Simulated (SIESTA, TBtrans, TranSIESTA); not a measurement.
# 9 atomic layers of AlAs(001), As-terminated, between Au(100) leads (relaxed at zero bias, lead layers held): electron transport, part 2 of 5

How does 9 atomic layers of AlAs(001), As-terminated, between Au(100) leads (relaxed at zero bias, lead layers held) carry current as the voltage rises? The current runs along the third cell vector; the first and last atoms are layers of the leads.

SIESTA 5.4.2, TranSIESTA 5.4.2 and TBtrans 5.4.2; PBE, numerical atomic orbitals (SZP), PseudoDojo norm-conserving files converted to PSML; Green functions with half-infinite leads (the session's first sound run).

So far. Step 2 (Relaxation with the leads held): The path lists 19 of the run's 20 geometries; the energy of the last one is missing from the table. From the first geometry to the last the energy changes by -0.293 eV. Step 3 (Bulk run of the lead): SIESTA lists orbital radii in bohr. The longest on the lead's atoms, 6.13 bohr, is 3.24 Å, so two such orbitals overlap up to 6.49 Å; the nearest atoms of layers two apart are 10.63 Å apart.

## (4) The junction at zero bias, case first run

This step: PBE, numerical atomic orbitals (SZP), PseudoDojo norm-conserving files converted to PSML; open system by non-equilibrium Green functions (TranSIESTA 5.4.2).

System of this step: 9 atomic layers of AlAs(001), As-terminated, between Au(100) leads as built, then relaxed. The cell holds 35 atoms: 26 Au, 5 As and 4 Al. Cell: a = 4.170 Å, b = 4.170 Å, c = 39.385 Å, α = 90.0°, β = 90.0°, γ = 90.0°. Regions: left electrode layer, 8 atoms (8 Au); scattering region, 19 atoms (10 Au, 5 As and 4 Al); right electrode layer, 8 atoms (8 Au). The structure's axis is c.

The scattering region is made self-consistent with the leads attached; the density comes from a contour in the complex plane, and the charge is free to flow in or out.

DEV.fdf reads:

```
SystemLabel DEV
NumberOfAtoms 35
NumberOfSpecies 3
%block ChemicalSpeciesLabel
  1 79 Au
  2 33 As
  3 13 Al
%endblock ChemicalSpeciesLabel
LatticeConstant 1.0 Ang
%block LatticeVectors
  4.170000 0.000000 0.000000
  0.000000 4.170000 0.000000
  0.000000 0.000000 39.384954
%endblock LatticeVectors
AtomicCoordinatesFormat Ang
%block AtomicCoordinatesAndAtomicSpecies
  0.000000 0.000000 1.042500 1
  2.085000 2.085000 1.042500 1
  2.085000 0.000000 3.127500 1
  0.000000 2.085000 3.127500 1
  0.000000 0.000000 5.212500 1
  2.085000 2.085000 5.212500 1
  2.085000 0.000000 7.297500 1
  0.000000 2.085000 7.297500 1
  0.000000 0.000000 9.344713 1
  2.085000 2.085000 9.312136 1
  2.085000 -0.000000 11.274263 1
  -0.000000 2.085000 11.512539 1
  0.000000 0.000000 13.144156 2
  2.085000 -0.000000 14.495861 3
  2.085001 2.084999 15.870518 2
  0.000000 2.085000 17.261350 3
  0.000000 0.000000 18.649877 2
  2.085000 0.000000 20.039005 3
  2.085000 2.085000 21.430890 2
  0.000000 2.085000 22.807973 3
  -0.000000 0.000000 24.164821 2
  2.085000 -0.000000 25.798766 1
  0.000000 2.085000 26.044475 1
  -0.000000 0.000000 27.984976 1
  2.085000 2.085000 28.004647 1
  2.085000 -0.000000 30.044117 1
  -0.000000 2.085000 30.039044 1
  0.000000 0.000000 32.087454 1
  2.085000 2.085000 32.087454 1
  2.085000 0.000000 34.172454 1
  0.000000 2.085000 34.172454 1
  0.000000 0.000000 36.257454 1
  2.085000 2.085000 36.257454 1
  2.085000 0.000000 38.342454 1
  0.000000 2.085000 38.342454 1
%endblock AtomicCoordinatesAndAtomicSpecies
XC.Functional GGA
XC.Authors PBE
PAO.BasisSize SZP
PAO.EnergyShift 0.01 Ry
PAO.SplitNorm 0.15
Mesh.Cutoff 300 Ry
ElectronicTemperature 300 K
Spin non-polarized
MaxSCFIterations 200
SCF.MustConverge true
SCF.DM.Tolerance 0.002
SCF.H.Tolerance 0.03 eV
TS.SCF.DM.Tolerance 0.0001
TS.SCF.H.Tolerance 2.205e-04 Ry
SCF.Mixer.Method Pulay
SCF.Mixer.Weight 0.05
SCF.Mixer.History 10
WriteMullikenPop 1
%block kgrid.MonkhorstPack
  6 0 0 0.0
  0 6 0 0.0
  0 0 2 0.0
%endblock kgrid.MonkhorstPack
%block TS.Elecs
  Left
  Right
%endblock TS.Elecs
%block TS.Elec.Left
  HS ELEC.TSHS
  DM-init bulk
  chemical-potential Left
  semi-inf-direction -A3
  electrode-position 1
  bulk true
  Eta 0.0001 eV
  Out-of-core true
  tbt.Out-of-core false
%endblock TS.Elec.Left
%block TS.Elec.Right
  HS ELEC.TSHS
  DM-init bulk
  chemical-potential Right
  semi-inf-direction +A3
  electrode-position end -1
  bulk true
  Eta 0.0001 eV
  Out-of-core true
  tbt.Out-of-core false
%endblock TS.Elec.Right
%block TS.ChemPots
  Left
  Right
%endblock TS.ChemPots
%block TS.ChemPot.Left
  mu V/2
  contour.eq
    begin
      C-Left
      T-Left
    end
%endblock TS.ChemPot.Left
%block TS.Contour.C-Left
  part circle
  from -130.0 eV + V/2 to -10 kT + V/2
  points 40
  method g-legendre
%endblock TS.Contour.C-Left
%block TS.Contour.T-Left
  part tail
  from prev to inf
  points 10
  method g-fermi
%endblock TS.Contour.T-Left
%block TS.ChemPot.Right
  mu -V/2
  contour.eq
    begin
      C-Right
      T-Right
    end
%endblock TS.ChemPot.Right
%block TS.Contour.C-Right
  part circle
  from -130.0 eV - V/2 to -10 kT - V/2
  points 40
  method g-legendre
%endblock TS.Contour.C-Right
%block TS.Contour.T-Right
  part tail
  from prev to inf
  points 10
  method g-fermi
%endblock TS.Contour.T-Right
TS.Elecs.Neglect.Principal true
TS.Contours.Eq.Pole 2.5 eV
%block TS.Contours.nEq
  neq
%endblock TS.Contours.nEq
%block TS.Contour.nEq.neq
  part line
  from -|V|/2 - 5 kT to |V|/2 + 5 kT
  delta 0.02 eV
  method mid-rule
%endblock TS.Contour.nEq.neq
Diag.ParallelOverK true
SaveElectrostaticPotential true
DM.UseSaveDM true
SolutionMethod transiesta
TS.Voltage 0 eV
TS.SCF.dQ.Converge false
TS.Contours.nEq.Eta 0.005 eV
```

On the command line:

```
> OMP_NUM_THREADS=1 mpirun -n 4 siesta DEV.fdf > main.scf0.out
```

Log:

```text
[set-up: chosen lines alone; mixer, timer, moment and ruler lines and repeats of a warning are left out throughout]
                           *  WELCOME TO SIESTA  *
reinit: Reading from file DEV.fdf
reinit: System Label: DEV
Semicore shell(s) with  8 electrons included in the valence for Au
Semicore shell(s) with 10 electrons included in the valence for As
# WARNING: This information might be incomplete!
siesta: System type = bulk
initatomlists: Number of atoms, orbitals, and projectors:     35   444   812
redata: Spin configuration                          = none
redata: Mesh Cutoff                                 =   300.0000 Ry
redata: Max. number of SCF Iter                     =      200
Total number of electrons:   581.000000
siesta: k-grid: Number of k-points = 46
Electrode: Left has very few k-points in the semi-infinite direction, at least 20 is recommended.
ts: Voltage                                         =    0.0000 Volts
ts: Electronic temperature                          =  300.000000 K
ts: Solution method                                 =    BTD
ts:           >> Electrodes <<
ts: >> Left
ts:   Semi-infinite direction for electrode         = negative wrt. E3
ts:   Chemical shift                                =    0.000000 eV
ts:   Electronic temperature                        =  300.000000 K
ts:   Bulk H, S in electrode region                 =    T
ts: >> Right
ts:   Semi-infinite direction for electrode         = positive wrt. E3
ts:   Chemical shift                                =    0.000000 eV
ts:   Electronic temperature                        =  300.000000 K
ts:   Bulk H, S in electrode region                 =    T
ts:            >> Residual contour <<
ts:    Number of poles                              =   16
ts:          >> Equilibrium contour <<
 Left principal cell is perfect!
 Right principal cell is perfect!
Attempting to read DM, EDM from TSDE file... Failed...
Attempting to read DM from file... Failed...
transiesta: Initialization run using siesta
InitMesh: MESH = 48 x 48 x 432 = 995328
InitMesh: Mesh cutoff (required, used) =   300.000   332.513 Ry
[...]
iscf     Eharris(eV)        E_KS(eV)     FreeEng(eV)     dDmax    Ef(eV) dHmax(eV)
   scf:    1  -111427.017157  -116790.831771  -116790.907410  0.753492 -0.257489624.848586
   scf:    2   111004.786124   -50409.093919   -50409.133536  2.485854 13.750506**********
   scf:    3  -130982.432590  -118208.112094  -118208.133984  2.471882  0.497972423.642734
   scf:    4  -119505.519564  -119446.616203  -119446.648642  0.734315  0.270556 26.223650
   scf:    5  -119438.371536  -119450.069762  -119450.105825  0.041445  0.265705 27.920377
   scf:    6  -119454.845171  -119455.771934  -119455.801320  0.069489  0.121861 36.299813
   scf:    7  -119456.226197  -119455.999763  -119456.029188  0.001981  0.107825 36.352910
   scf:    8  -119491.610136  -119478.133298  -119478.148945  0.163268 -1.498036 16.875003
   scf:    9  -119480.431945  -119481.274672  -119481.292432  0.072053 -2.192744 13.288677
   scf:   10  -119479.503374  -119480.827444  -119480.849389  0.048897 -2.373207 18.868208
   scf:   11  -119483.164434  -119482.308059  -119482.329266  0.035476 -2.297784  9.143753
   scf:   12  -119483.135415  -119482.953853  -119482.970416  0.024350 -2.288464  2.003504
   scf:   13  -119482.930558  -119482.978180  -119482.993999  0.006496 -2.276334  1.799497
   scf:   14  -119482.891260  -119482.974345  -119482.990927  0.010130 -2.306029  1.858448
   scf:   15  -119483.003983  -119483.000338  -119483.016569  0.002750 -2.291997  0.180827
   scf:   16  -119482.999873  -119483.000734  -119483.017087  0.001736 -2.299651  0.296276
   scf:   17  -119482.991339  -119482.998449  -119483.014993  0.001884 -2.305933  0.674965
   scf:   18  -119482.999673  -119483.001402  -119483.017718  0.001200 -2.302945  0.242617
   scf:   19  -119483.001879  -119483.001741  -119483.018103  0.000703 -2.307613  0.099099
   scf:   20  -119483.001694  -119483.001777  -119483.018160  0.000356 -2.309754  0.072349
   scf:   21  -119483.001842  -119483.001815  -119483.018184  0.000184 -2.310295  0.050530
   scf:   22  -119483.001906  -119483.001869  -119483.018214  0.000285 -2.310715  0.005717
SCF Convergence by DM+H criterion
max |DM_out - DM_in|         :     0.0002845327
max |H_out - H_in|      (eV) :     0.0057172850
SCF cycle converged after 22 iterations
[...]
*  WELCOME TO TRANSIESTA  *
[...]
transiesta: Initializing bulk DM in electrodes.
[...]
transiesta: Charge distribution, target =    581.00000
Total charge                  [Q]  :    581.04697
Device                        [D]  :    275.53892
Left                          [E1] :   150.56378
Left                 / device [C1] :     1.47859
Right                         [E2] :   150.56378
Right                / device [C2] :     1.46567
Other                         [O]  :      1.43622
Excess charge                [dQ]  :  4.69663E-02
ts-q:         D        E1        C1        E2        C2         dQ
ts-q:   275.714   150.564     1.502   150.564     1.484  0.263E+00
[...]
iscf     Eharris(eV)        E_KS(eV)     FreeEng(eV)     dDmax    Ef(eV) dHmax(eV)
ts-scf:    1  -138977.582206  -138975.451397  -138975.451397  0.024118 -2.310715  3.357706
ts-q:   275.891   150.564     1.468   150.564     1.477  0.400E+00
ts-scf:    2  -138971.907356  -138974.635140  -138974.635140  0.050424 -2.310715  9.686839
ts-q:   275.591   150.564     1.471   150.564     1.457  0.831E-01
ts-scf:    3  -138972.956405  -138974.402677  -138974.402677  0.043251 -2.310715  1.915554
ts-q:   275.561   150.564     1.460   150.564     1.459  0.435E-01
ts-scf:    4  -138973.901936  -138974.226068  -138974.226068  0.005186 -2.310715  1.571261
ts-q:   275.612   150.564     1.460   150.564     1.456  0.922E-01
ts-scf:    5  -138974.438530  -138974.349171  -138974.349171  0.003722 -2.310715  0.529181
ts-q:   275.604   150.564     1.448   150.564     1.446  0.627E-01
ts-scf:    6  -138973.632593  -138973.990856  -138973.990856  0.002537 -2.310715  0.415238
ts-q:   275.591   150.564     1.442   150.564     1.441  0.384E-01
ts-scf:    7  -138973.589658  -138973.791285  -138973.791285  0.001985 -2.310715  0.107536
ts-q:   275.595   150.564     1.436   150.564     1.437  0.317E-01
ts-scf:    8  -138973.524797  -138973.658474  -138973.658474  0.001266 -2.310715  0.071725
ts-q:   275.601   150.564     1.436   150.564     1.436  0.362E-01
ts-scf:    9  -138973.676003  -138973.667488  -138973.667488  0.000930 -2.310715  0.130185
ts-q:   275.599   150.564     1.434   150.564     1.435  0.322E-01
ts-scf:   10  -138973.588588  -138973.628165  -138973.628165  0.000657 -2.310715  0.041322
ts-q:   275.597   150.564     1.435   150.564     1.435  0.315E-01
ts-scf:   11  -138973.667200  -138973.647729  -138973.647729  0.000228 -2.310715  0.043876
ts-q:   275.600   150.564     1.435   150.564     1.435  0.332E-01
ts-scf:   12  -138973.655879  -138973.651854  -138973.651854  0.000269 -2.310715  0.064231
ts-q:   275.599   150.564     1.435   150.564     1.435  0.326E-01
ts-scf:   13  -138973.674372  -138973.663154  -138973.663154  0.000231 -2.310715  0.023145
ts-q:   275.598   150.564     1.435   150.564     1.435  0.318E-01
ts-scf:   14  -138973.646343  -138973.654759  -138973.654759  0.000077 -2.310715  0.002759
SCF Convergence by DM+H criterion
max |DM_out - DM_in|         :     0.0000766577
max |H_out - H_in|      (eV) :     0.0027594151
     Q(TS) - Q(dev)          :     0.0318054891
SCF cycle converged after 14 iterations
[...]
siesta: E_KS(eV) =          -119483.7541
[...]
Max    0.957052    constrained
[...]
Max    0.957052    constrained
[...]
transiesta: Charge distribution, target =    581.00000
Total charge                  [Q]  :    581.03181
Device                        [D]  :    275.59839
Left                          [E1] :   150.56378
Left                 / device [C1] :     1.43475
Right                         [E2] :   150.56378
Right                / device [C2] :     1.43488
Other                         [O]  :      1.43622
Excess charge                [dQ]  :  3.18055E-02
[...]
siesta: Final energy (eV):
siesta:  Band Struct. =  -18923.137108
siesta:       Kinetic =   40411.416041
siesta:       Hartree =  189729.350209
siesta:         Edftu =       0.000000
siesta:       Eso     =       0.000000
siesta:    Ext. field =       0.000000
siesta:         Exch. =  -20494.995339
siesta:         Corr. =   -1252.699637
siesta:     Bulk bias =       0.000000
siesta:   Exch.-corr. =  -21747.694977
siesta:  Ion-electron = -423299.852593
siesta:       Ion-ion =   95423.027181
siesta:       Ekinion =       0.000000
siesta: D3 dispersion =       0.000000
siesta:         Total = -119483.754138
ts:         E-dN  =       0.000000
ts:     Band Stru =   -8647.659762
ts:       Kinetic =   22007.834472
ts:      Ion-elec = -424386.171646
ts:         Total = -138973.654759
siesta:         Fermi =      -2.310715
[...]
WARNING: BASIS_ENTHALPY and BASIS_HARRIS_ENTHALPY files are deprecated. They will be removed in future releases.
[...]
Job completed
Job completed
```

Run time: 3.3 min. Hardware: 4 MPI ranks of Arm Neoverse V2, shared host; peak memory 1.2 GiB.

This step gave:

```yaml
orbitals: 444
excess_charge_of_the_open_region: 0.0318 e
```

The open region is not held to a fixed charge; it ends 0.032 electron over neutrality, which can shift levels. The largest force on an atom between the electrode layers and over 3 Å from them is 0.70 eV/Å.

(Continued in part 3 of 5.)

[Logs are printed without paths, hosts, clocks, repeated set-up lines and the standing remarks that a program may print on its own settings, such as how far it seeks lower states.]

[Hosts, paths, dates, database ids (printed as entryN), source tags and the programs' standing remarks are cut or masked in the printed files.]

[The hand estimate by Mott's formula is printed only where it lies within 25 % of the full integral.]
